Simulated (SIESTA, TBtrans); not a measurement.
# 5 atomic layers of InP(001), P-terminated, between Al(100) leads (relaxed at zero bias, lead layers held): electron transport, first of a series, part 3 of 3

How does the conductance change along a series of junctions, the first being 5 atomic layers of InP(001), P-terminated, between Al(100) leads (relaxed at zero bias, lead layers held)? The current runs along the third cell vector; the first and last atoms are layers of the leads.

SIESTA 5.4.2 and TBtrans 5.4.2; PBE, numerical atomic orbitals (DZP), PseudoDojo norm-conserving files converted to PSML; Green functions with half-infinite leads (the session's first sound run).

So far, conductance (G₀): step 5 (T(E) at 0 V, 31 atoms, case layers 5) 0.431. Also open channels of the lead: step 5 3.17.

**6. Self-consistent junction, 0 V, 35 atoms, case layers 9**

This step: PBE, numerical atomic orbitals (DZP), PseudoDojo norm-conserving files converted to PSML; periodic run of the junction (SIESTA 5.4.2).

System of this step: 9 atomic layers of InP(001), P-terminated, between Al(100) leads as built, then relaxed. The cell holds 35 atoms: 26 Al, 5 P and 4 In. Cell: a = 4.040 Å, b = 4.040 Å, c = 39.044 Å, α = 90.0°, β = 90.0°, γ = 90.0°. Regions: left electrode layer, 8 atoms (8 Al); scattering region, 19 atoms (10 Al, 5 P and 4 In); right electrode layer, 8 atoms (8 Al). The structure's axis is c.

Changed here: layers 9.

Contents of DEV.fdf:

```
SystemLabel DEV
NumberOfAtoms 35
NumberOfSpecies 3
%block ChemicalSpeciesLabel
  1 13 Al
  2 15 P
  3 49 In
%endblock ChemicalSpeciesLabel
LatticeConstant 1.0 Ang
%block LatticeVectors
  4.040000 0.000000 0.000000
  0.000000 4.040000 0.000000
  0.000000 0.000000 39.044495
%endblock LatticeVectors
AtomicCoordinatesFormat Ang
%block AtomicCoordinatesAndAtomicSpecies
  0.000000 0.000000 1.010000 1
  2.020000 2.020000 1.010000 1
  2.020000 0.000000 3.030000 1
  0.000000 2.020000 3.030000 1
  0.000000 0.000000 5.050000 1
  2.020000 2.020000 5.050000 1
  2.020000 0.000000 7.070000 1
  0.000000 2.020000 7.070000 1
  0.000000 -0.000000 8.935773 1
  2.020000 2.020000 9.030599 1
  2.020000 0.000000 10.832112 1
  -0.000000 2.020000 10.951116 1
  0.000000 -0.000000 12.400392 2
  2.020000 0.000000 14.064254 3
  2.020000 2.020000 15.557035 2
  -0.000000 2.020000 17.041372 3
  -0.000000 -0.000000 18.512223 2
  2.020000 0.000000 19.984061 3
  2.020000 2.020000 21.469622 2
  0.000000 2.020000 22.965040 3
  -0.000000 0.000000 24.631148 2
  2.020000 0.000000 26.087822 1
  0.000000 2.020000 26.211420 1
  0.000000 0.000000 28.130085 1
  2.020000 2.020000 28.024087 1
  2.020000 0.000000 30.054808 1
  0.000000 2.020000 30.038272 1
  0.000000 0.000000 31.974495 1
  2.020000 2.020000 31.974495 1
  2.020000 0.000000 33.994495 1
  0.000000 2.020000 33.994495 1
  0.000000 0.000000 36.014495 1
  2.020000 2.020000 36.014495 1
  2.020000 0.000000 38.034495 1
  0.000000 2.020000 38.034495 1
%endblock AtomicCoordinatesAndAtomicSpecies
XC.Functional GGA
XC.Authors PBE
PAO.BasisSize DZP
PAO.EnergyShift 0.01 Ry
PAO.SplitNorm 0.15
Mesh.Cutoff 250 Ry
ElectronicTemperature 300 K
Spin non-polarized
MaxSCFIterations 200
SCF.MustConverge true
SCF.DM.Tolerance 0.0001
SCF.H.Tolerance 0.001 eV
SCF.Mixer.Method Pulay
SCF.Mixer.Weight 0.05
SCF.Mixer.History 10
WriteMullikenPop 1
%block kgrid.MonkhorstPack
  6 0 0 0.0
  0 6 0 0.0
  0 0 2 0.0
%endblock kgrid.MonkhorstPack
%block TS.Elecs
  Left
  Right
%endblock TS.Elecs
%block TS.Elec.Left
  HS ELEC.TSHS
  DM-init bulk
  chemical-potential Left
  semi-inf-direction -A3
  electrode-position 1
  bulk true
  Eta 0.0001 eV
  Out-of-core true
  tbt.Out-of-core false
%endblock TS.Elec.Left
%block TS.Elec.Right
  HS ELEC.TSHS
  DM-init bulk
  chemical-potential Right
  semi-inf-direction +A3
  electrode-position end -1
  bulk true
  Eta 0.0001 eV
  Out-of-core true
  tbt.Out-of-core false
%endblock TS.Elec.Right
%block TS.ChemPots
  Left
  Right
%endblock TS.ChemPots
%block TS.ChemPot.Left
  mu V/2
  contour.eq
    begin
      C-Left
      T-Left
    end
%endblock TS.ChemPot.Left
%block TS.Contour.C-Left
  part circle
  from -40.0 eV + V/2 to -10 kT + V/2
  points 25
  method g-legendre
%endblock TS.Contour.C-Left
%block TS.Contour.T-Left
  part tail
  from prev to inf
  points 10
  method g-fermi
%endblock TS.Contour.T-Left
%block TS.ChemPot.Right
  mu -V/2
  contour.eq
    begin
      C-Right
      T-Right
    end
%endblock TS.ChemPot.Right
%block TS.Contour.C-Right
  part circle
  from -40.0 eV - V/2 to -10 kT - V/2
  points 25
  method g-legendre
%endblock TS.Contour.C-Right
%block TS.Contour.T-Right
  part tail
  from prev to inf
  points 10
  method g-fermi
%endblock TS.Contour.T-Right
TS.Elecs.Neglect.Principal true
TS.Contours.Eq.Pole 2.5 eV
%block TS.Contours.nEq
  neq
%endblock TS.Contours.nEq
%block TS.Contour.nEq.neq
  part line
  from -|V|/2 - 5 kT to |V|/2 + 5 kT
  delta 0.02 eV
  method mid-rule
%endblock TS.Contour.nEq.neq
Diag.ParallelOverK true
SaveElectrostaticPotential true
DM.UseSaveDM true
SolutionMethod diagon
TS.HS.Save true
```

Started as:

```
$ OMP_NUM_THREADS=1 mpirun -n 4 siesta DEV.fdf > s1.scf0.out
```

The log of the run:

```text
[...]
initatomlists: Number of atoms, orbitals, and projectors:     35   475   630
siesta: k-grid: Number of k-points = 46
Attempting to read DM from file... Failed...
InitMesh: MESH = 40 x 40 x 384 = 614400
[...]
iscf     Eharris(eV)        E_KS(eV)     FreeEng(eV)     dDmax    Ef(eV) dHmax(eV)
[...]
scf:   22    -9809.290761    -9809.290762    -9809.312258  0.000174 -4.179084  0.002214
   scf:   23    -9809.290758    -9809.290760    -9809.312262  0.000169 -4.179047  0.001452
   scf:   24    -9809.290758    -9809.290759    -9809.312263  0.000062 -4.179036  0.001002
   scf:   25    -9809.290757    -9809.290758    -9809.312263  0.000044 -4.179024  0.000889
[...]
SCF Convergence by DM+H criterion
max |DM_out - DM_in|         :     0.0000441964
max |H_out - H_in|      (eV) :     0.0008889649
SCF cycle converged after 25 iterations
siesta:         Total =   -9809.290758
siesta:         Fermi =      -4.179024
Job completed
```

Run time: 3.7 min. Hardware: 4 MPI ranks of Arm Neoverse V1, shared host; peak memory 1.8 GiB.

Numbers from this step:

```yaml
free_energy: -9809.3123 eV
fermi_energy: -4.179 eV
orbitals: 475
lead_step: -0.05246 eV
```

Counted from each run's Fermi level, the end layer's on-site energies lie 0.052 eV from those of the bulk electrode, a step that scatters a little. The largest force on an atom between the electrode layers is 0.51 eV/Å.

**7. T(E) at 0 V, 35 atoms, case layers 9**

This step: PBE, numerical atomic orbitals (DZP), PseudoDojo norm-conserving files converted to PSML; Hamiltonian of the periodic cell between leads' self-energies (TBtrans 5.4.2).

Contents of TBT.fdf:

```
TS.Voltage 0 eV
TBT.HS DEV.TSHS
%block TBT.k
  12 0 0 0.0
  0 12 0 0.0
  0 0 1 0.0
%endblock TBT.k
%block TBT.Contour.line
  from -1.02 eV to 1.02 eV
  delta 0.04 eV
  method mid-rule
%endblock TBT.Contour.line
TBT.T.Bulk true
TBT.DOS.Gf true
TBT.T.Eig 0
TBT.Elecs.Eta 0.0001 eV
%include DEV.fdf
```

Started as:

```
$ OMP_NUM_THREADS=1 mpirun -n 4 tbtrans TBT.fdf > s1.tbt0.out
```

The log of the run:

```text
[set-up: chosen lines alone; mixer, timer, moment and ruler lines and repeats of a warning are left out throughout]
                           *  WELCOME TO TBtrans  *
reinit: Reading from file TBT.fdf
reinit: System Label: DEV
tbt: Number of transport k-points = 74
tbt: Electronic temperature (reference)             =  300.0000 K
tbt: No applied bias
tbt:           >> Electrodes <<
tbt: >> Left
tbt:   Chemical shift                               =    0.000000 eV
tbt:   Electronic temperature                       =  300.000000 K
[...]
tbt:   Electronic temperature                       =  300.000000 K
tbt:   Electrode self-energy imaginary Eta          =  0.1000E-03 eV
ts:              >> TBtrans contour <<
 Left principal cell is perfect!
 Right principal cell is perfect!
Region (19): [A]-device
  [ 9 -- 27 ]
  [ 1 -- 8 ]
  [ 9 -- 14 ]
  [ 28 -- 35 ]
  [ 21 -- 27 ]
Region (3): [TRI] device region
tbt: [memory] sum of electrode and sparse: 24.263 MB
tbt: Estimated file size of DEV.TBT.nc: 6.890 MB
[...]
Currents (ensure entire Fermi function window):
Left -> Right, V [V] / I [A]:  0.00000     V /  0.00000     A
Left -> Right, V [V] / P [W]:  0.00000     V /  0.00000     W
```

Elapsed: 2.3 min, on 4 MPI ranks; peak memory 0.26 GiB.

One spin. Transmission against energy, zero at the Fermi level:

| energy (eV) | transmission |
| --- | --- |
| -1.000 | 0.0183 |
| -0.920 | 0.0203 |
| -0.800 | 0.0168 |
| -0.720 | 0.0143 |
| -0.600 | 0.0142 |
| -0.520 | 0.0219 |
| -0.440 | 0.0316 |
| -0.320 | 0.0246 |
| -0.240 | 0.0413 |
| -0.160 | 0.0301 |
| -0.040 | 0.0382 |
| 0.000 | 0.0545 |
| 0.040 | 0.0476 |
| 0.160 | 0.0709 |
| 0.240 | 0.0764 |
| 0.320 | 0.0979 |
| 0.440 | 0.102 |
| 0.520 | 0.114 |
| 0.600 | 0.140 |
| 0.720 | 0.224 |
| 0.800 | 0.214 |
| 0.920 | 0.247 |
| 1.000 | 0.285 |

The conductance is 0.0496 G0, 0.12 times that of the case layers 5. Per area that is a resistance of 0.0425 Ω µm².

**8. Transmission at zero bias, 39 atoms, case layers 13**

System of this step: 13 atomic layers of InP(001), P-terminated, between Al(100) leads as built, then relaxed. The cell holds 39 atoms: 26 Al, 7 P and 6 In. Cell: a = 4.040 Å, b = 4.040 Å, c = 45.226 Å, α = 90.0°, β = 90.0°, γ = 90.0°. Regions: left electrode layer, 8 atoms (8 Al); scattering region, 23 atoms (10 Al, 7 P and 6 In); right electrode layer, 8 atoms (8 Al). The structure's axis is c.

Changed here: layers 13. The self-consistent run for this step, of the same form as before, is left out; it ended after 25 cycles.

TBT.fdf is that of step 7.

Started as:

```
$ OMP_NUM_THREADS=1 mpirun -n 4 tbtrans TBT.fdf > s2.tbt0.out
```

The log of the run:

```text
[set-up: chosen lines alone; mixer, timer, moment and ruler lines and repeats of a warning are left out throughout]
                           *  WELCOME TO TBtrans  *
reinit: Reading from file TBT.fdf
reinit: System Label: DEV
tbt: Number of transport k-points = 74
tbt: Electronic temperature (reference)             =  300.0000 K
tbt: No applied bias
tbt:           >> Electrodes <<
tbt: >> Left
tbt:   Chemical shift                               =    0.000000 eV
tbt:   Electronic temperature                       =  300.000000 K
[...]
tbt:   Electronic temperature                       =  300.000000 K
tbt:   Electrode self-energy imaginary Eta          =  0.1000E-03 eV
ts:              >> TBtrans contour <<
 Left principal cell is perfect!
 Right principal cell is perfect!
Region (23): [A]-device
  [ 9 -- 31 ]
  [ 1 -- 8 ]
  [ 9 -- 14 ]
  [ 32 -- 39 ]
  [ 25 -- 31 ]
Region (4): [TRI] device region
tbt: [memory] sum of electrode and sparse: 25.323 MB
tbt: Estimated file size of DEV.TBT.nc: 7.783 MB
[...]
Currents (ensure entire Fermi function window):
Left -> Right, V [V] / I [A]:  0.00000     V /  0.00000     A
Left -> Right, V [V] / P [W]:  0.00000     V /  0.00000     W
```

Run time: 2.3 min. Hardware: 4 MPI ranks; peak memory 0.27 GiB.

One spin. Transmission against energy, zero at the Fermi level:

| energy (eV) | transmission |
| --- | --- |
| -1.000 | 0.00371 |
| -0.920 | 0.00253 |
| -0.880 | 0.00215 |
| -0.800 | 0.00192 |
| -0.720 | 0.00168 |
| -0.640 | 0.00141 |
| -0.600 | 0.00135 |
| -0.520 | 0.00177 |
| -0.440 | 0.00689 |
| -0.360 | 0.00165 |
| -0.320 | 0.00198 |
| -0.240 | 0.00523 |
| -0.160 | 0.00306 |
| -0.120 | 0.00303 |
| -0.040 | 0.00463 |
| 0.000 | 0.00804 |
| 0.040 | 0.0252 |
| 0.120 | 0.0171 |
| 0.160 | 0.0156 |
| 0.240 | 0.00834 |
| 0.320 | 0.0134 |
| 0.360 | 0.0138 |
| 0.440 | 0.0234 |
| 0.520 | 0.0285 |
| 0.600 | 0.0445 |
| 0.640 | 0.0550 |
| 0.720 | 0.0882 |
| 0.800 | 0.124 |
| 0.880 | 0.164 |
| 0.920 | 0.190 |
| 1.000 | 0.253 |

The conductance is 0.0110 G0, 0.026 times that of the case layers 5. That is a thermal mean; T at the Fermi level itself gives 0.00804 G0, and T(E) is not smooth near it. Per area that is a resistance of 0.191 Ω µm².

**9. T(E) at 0 V, 43 atoms, case layers 17**

System of this step: 17 atomic layers of InP(001), P-terminated, between Al(100) leads as built, then relaxed. The cell holds 43 atoms: 26 Al, 9 P and 8 In. Cell: a = 4.040 Å, b = 4.040 Å, c = 51.408 Å, α = 90.0°, β = 90.0°, γ = 90.0°. Regions: left electrode layer, 8 atoms (8 Al); scattering region, 27 atoms (10 Al, 9 P and 8 In); right electrode layer, 8 atoms (8 Al). The structure's axis is c.

Changed here: layers 17. The self-consistent run for this step, of the same form as before, is left out; it ended after 26 cycles.

TBT.fdf is that of step 8.

Started as:

```
$ OMP_NUM_THREADS=1 mpirun -n 4 tbtrans TBT.fdf > s3.tbt0.out
```

The log of the run:

```text
[set-up: chosen lines alone; mixer, timer, moment and ruler lines and repeats of a warning are left out throughout]
                           *  WELCOME TO TBtrans  *
reinit: Reading from file TBT.fdf
reinit: System Label: DEV
tbt: Number of transport k-points = 74
tbt: Electronic temperature (reference)             =  300.0000 K
tbt: No applied bias
tbt:           >> Electrodes <<
tbt: >> Left
tbt:   Chemical shift                               =    0.000000 eV
tbt:   Electronic temperature                       =  300.000000 K
[...]
tbt:   Electronic temperature                       =  300.000000 K
tbt:   Electrode self-energy imaginary Eta          =  0.1000E-03 eV
ts:              >> TBtrans contour <<
 Left principal cell is perfect!
 Right principal cell is perfect!
Region (27): [A]-device
  [ 9 -- 35 ]
  [ 1 -- 8 ]
  [ 9 -- 14 ]
  [ 36 -- 43 ]
  [ 29 -- 35 ]
Region (5): [TRI] device region
tbt: [memory] sum of electrode and sparse: 26.610 MB
tbt: Estimated file size of DEV.TBT.nc: 8.676 MB
[...]
Currents (ensure entire Fermi function window):
Left -> Right, V [V] / I [A]:  0.00000     V /  0.00000     A
Left -> Right, V [V] / P [W]:  0.00000     V /  0.00000     W
```

Wall time 2.4 min (4 MPI ranks); peak memory 0.29 GiB.

One spin. Transmission against energy, zero at the Fermi level:

energy (eV), log10 transmission and a bar from the least value:
```
   -1.000       -1.6 ####################
   -0.920       -2.9 ########
   -0.880       -3.2 #####
   -0.800       -3.5 ##
   -0.720       -3.6 #
   -0.640       -3.7 
   -0.600       -3.7 
   -0.520       -3.5 ##
   -0.440       -3.0 #######
   -0.360       -3.5 ##
   -0.320       -3.5 ##
   -0.240       -3.2 #####
   -0.160       -3.1 ######
   -0.120       -3.0 #######
   -0.040       -2.7 ##########
    0.000       -2.5 ############
    0.040       -1.7 ###################
    0.120       -2.1 ################
    0.160       -2.7 ##########
    0.240       -2.8 #########
    0.320       -2.6 ###########
    0.360       -2.0 ################
    0.440       -2.2 ###############
    0.520       -1.8 ##################
    0.600       -1.5 #####################
    0.640       -1.4 ######################
    0.720       -1.2 #########################
    0.800       -1.0 ##########################
    0.880       -0.8 ############################
    0.920       -0.7 #############################
    1.000       -0.6 ##############################
```

The conductance is 0.00585 G0, 0.014 times that of the case layers 5. That is a thermal mean; T at the Fermi level itself gives 0.00334 G0, and T(E) is not smooth near it. One point of the energy grid, at +0.04 eV, carries about 62 % of the thermally weighted sum, so the grid doesn't resolve T(E) there and the value is uncertain. A single transverse k-point gives 83 % of T at the Fermi level, so the value hangs on the mesh. Per area that is a resistance of 0.360 Ω µm².

**10. T(E) at 0 V, 47 atoms, case layers 21**

System of this step: 21 atomic layers of InP(001), P-terminated, between Al(100) leads as built, then relaxed. The cell holds 47 atoms: 26 Al, 11 P and 10 In. Cell: a = 4.040 Å, b = 4.040 Å, c = 57.590 Å, α = 90.0°, β = 90.0°, γ = 90.0°. Regions: left electrode layer, 8 atoms (8 Al); scattering region, 31 atoms (10 Al, 11 P and 10 In); right electrode layer, 8 atoms (8 Al). The structure's axis is c.

Changed here: layers 21. The self-consistent run for this step, of the same form as before, is left out; it ended after 27 cycles.

Edit TBT.fdf of step 9 so:

```diff
@@ -3,4 +3,4 @@
 %block TBT.k
-  12 0 0 0.0
-  0 12 0 0.0
+  8 0 0 0.0
+  0 8 0 0.0
   0 0 1 0.0
@@ -14,3 +14,3 @@
 TBT.DOS.Gf true
-TBT.T.Eig 0
+TBT.T.Eig 3
 TBT.Elecs.Eta 0.0001 eV
```

Started as:

```
$ OMP_NUM_THREADS=1 mpirun -n 4 tbtrans TBT.fdf > s4.tbt0.out
```

The log of the run:

```text
[set-up: chosen lines alone; mixer, timer, moment and ruler lines and repeats of a warning are left out throughout]
                           *  WELCOME TO TBtrans  *
reinit: Reading from file TBT.fdf
reinit: System Label: DEV
tbt: Number of transport k-points = 34
tbt: Electronic temperature (reference)             =  300.0000 K
tbt: No applied bias
tbt:           >> Electrodes <<
tbt: >> Left
tbt:   Chemical shift                               =    0.000000 eV
tbt:   Electronic temperature                       =  300.000000 K
[...]
tbt:   Electronic temperature                       =  300.000000 K
tbt:   Electrode self-energy imaginary Eta          =  0.1000E-03 eV
ts:              >> TBtrans contour <<
 Left principal cell is perfect!
 Right principal cell is perfect!
Region (31): [A]-device
  [ 9 -- 39 ]
  [ 1 -- 8 ]
  [ 9 -- 14 ]
  [ 40 -- 47 ]
  [ 33 -- 39 ]
Region (5): [TRI] device region
tbt: [memory] sum of electrode and sparse: 27.876 MB
tbt: Estimated file size of DEV.TBT.nc: 4.420 MB
[...]
Currents (ensure entire Fermi function window):
Left -> Right, V [V] / I [A]:  0.00000     V /  0.00000     A
Left -> Right, V [V] / P [W]:  0.00000     V /  0.00000     W
```

It took 73 s on 4 MPI ranks; peak memory 0.29 GiB.

One spin. Table of transmission by energy, zero at the Fermi level:

energy (eV), log10 transmission and a bar from the least value:
```
   -1.000       -2.8 ##########
   -0.920       -1.6 #####################
   -0.880       -3.2 #######
   -0.800       -3.8 #
   -0.720       -4.0 
   -0.640       -3.9 
   -0.600       -4.0 
   -0.520       -3.9 
   -0.440       -3.8 #
   -0.360       -3.5 ####
   -0.320       -3.2 #######
   -0.240       -3.4 #####
   -0.160       -3.1 ########
   -0.120       -2.9 #########
   -0.040       -2.5 #############
    0.000       -2.2 ################
    0.040       -1.9 ##################
    0.120       -1.9 ##################
    0.160       -3.0 #########
    0.240       -3.7 ##
    0.320       -2.2 ################
    0.360       -2.7 ###########
    0.440       -2.5 #############
    0.520       -2.1 #################
    0.600       -1.6 #####################
    0.640       -1.5 ######################
    0.720       -1.2 #########################
    0.800       -0.9 ###########################
    0.880       -0.9 ###########################
    0.920       -0.8 ############################
    1.000       -0.6 ##############################
```

The conductance is 0.00728 G0, 0.017 times that of the case layers 5. At the Fermi level one eigenchannel carries it, with T = 0.0067 (means over the transverse mesh). A single transverse k-point gives 99 % of T at the Fermi level, so the value hangs on the mesh. Per area that is a resistance of 0.289 Ω µm².

**11. Side by side**

The series side by side:

| case | conductance (G₀) |
| --- | --- |
| layers 5 | 0.4310 |
| layers 9 | 0.04959 |
| layers 13 | 0.01104 |
| layers 17 | 0.005851 |
| layers 21 | 0.007279 |

The runs together. Transmission against energy, zero at the Fermi level:

| energy (eV) | layers 5 | layers 9 | layers 13 | layers 17 | layers 21 |
| --- | --- | --- | --- | --- | --- |
| -1.000 | 0.249 | 0.0183 | 0.00371 | 0.0257 | 0.00162 |
| -0.920 | 0.244 | 0.0203 | 0.00253 | 0.00116 | 0.0233 |
| -0.800 | 0.217 | 0.0168 | 0.00192 | 3.2e-4 | 1.5e-4 |
| -0.720 | 0.225 | 0.0143 | 0.00168 | 2.3e-4 | 1.1e-4 |
| -0.600 | 0.267 | 0.0142 | 0.00135 | 1.9e-4 | 1.1e-4 |
| -0.520 | 0.283 | 0.0219 | 0.00177 | 3.1e-4 | 1.2e-4 |
| -0.400 | 0.313 | 0.0197 | 0.00168 | 5.8e-4 | 1.9e-4 |
| -0.320 | 0.363 | 0.0246 | 0.00198 | 3.3e-4 | 7.1e-4 |
| -0.200 | 0.392 | 0.0424 | 0.00835 | 0.00115 | 5.2e-4 |
| -0.120 | 0.401 | 0.0300 | 0.00303 | 9.6e-4 | 0.00116 |
| 0.000 | 0.426 | 0.0545 | 0.00804 | 0.00334 | 0.00668 |
| 0.120 | 0.497 | 0.0779 | 0.0171 | 0.00783 | 0.0117 |
| 0.200 | 0.505 | 0.0575 | 0.00935 | 0.00679 | 5.1e-4 |
| 0.320 | 0.548 | 0.0979 | 0.0134 | 0.00275 | 0.00679 |
| 0.400 | 0.604 | 0.0819 | 0.0196 | 0.00603 | 0.00216 |
| 0.480 | 0.583 | 0.0959 | 0.0229 | 0.00934 | 0.00444 |
| 0.600 | 0.684 | 0.140 | 0.0445 | 0.0312 | 0.0235 |
| 0.720 | 0.761 | 0.224 | 0.0882 | 0.0681 | 0.0651 |
| 0.800 | 0.786 | 0.214 | 0.124 | 0.103 | 0.115 |
| 0.880 | 0.785 | 0.238 | 0.164 | 0.142 | 0.133 |
| 0.920 | 0.796 | 0.247 | 0.190 | 0.186 | 0.158 |
| 1.000 | 0.770 | 0.285 | 0.253 | 0.250 | 0.256 |

**12. Trend over the series**

This step: conductance over a series of junctions (SIESTA post-processed).

The members are gathered to read the trend.

Conductance against layers:

| layers | conductance (G0 = 2e²/h, a cell) |
| --- | --- |
| 5.00 | 0.431 |
| 9.00 | 0.0496 |
| 13.00 | 0.0110 |
| 17.00 | 0.00585 |
| 21.00 | 0.00728 |

**13. Outcome**

```json
{
 "conductance, layers 5": "0.431 G₀",
 "conductance, layers 21": "0.00728 G₀",
 "largest force component left on a free atom in the relaxation shown, at its settings": "0.0922 eV/Å"
}
```

In words: The conductance goes from 0.431 to 0.00728 G0 as the number of layers goes from 5 to 21, not monotonically: its largest value, 0.431 G0, lies at 5 and its least, 0.00585 G0, at 17. Members on another transverse mesh than the first are left out of the fit. Past the first member it decays as exp(−βx) with β = 0.267 per layer, though the points scatter about that line. By hand from the second and last members: ln(0.0496 / 0.00585) / (17 − 9) = 0.267. In the case layers 5 the junction passes 13 % of what the lead's channels allow. In the case layers 17 T(E) doesn't run one way near the Fermi level; it lies from 0.0014 to 0.018 within 0.08 eV. T(E) is not on one transverse mesh throughout (12×12 and 8×8), so differences between cases hold the meshes' errors too. The barrier is strained to the lead's lattice, with one termination and registry; semilocal functionals give it too small a gap. Of the session's 24 records, 14 are not shown: repeated electrode runs and relaxations, cycles of the same form as earlier ones, some side tests of settings, or summaries that rest on unsound runs.

[Logs are printed without paths, hosts, clocks, repeated set-up lines and the standing remarks that a program may print on its own settings, such as how far it seeks lower states.]

[Hosts, paths, dates, database ids (printed as entryN), source tags and the programs' standing remarks are cut or masked in the printed files.]

[The hand estimate by Mott's formula is printed only where it lies within 25 % of the full integral.]
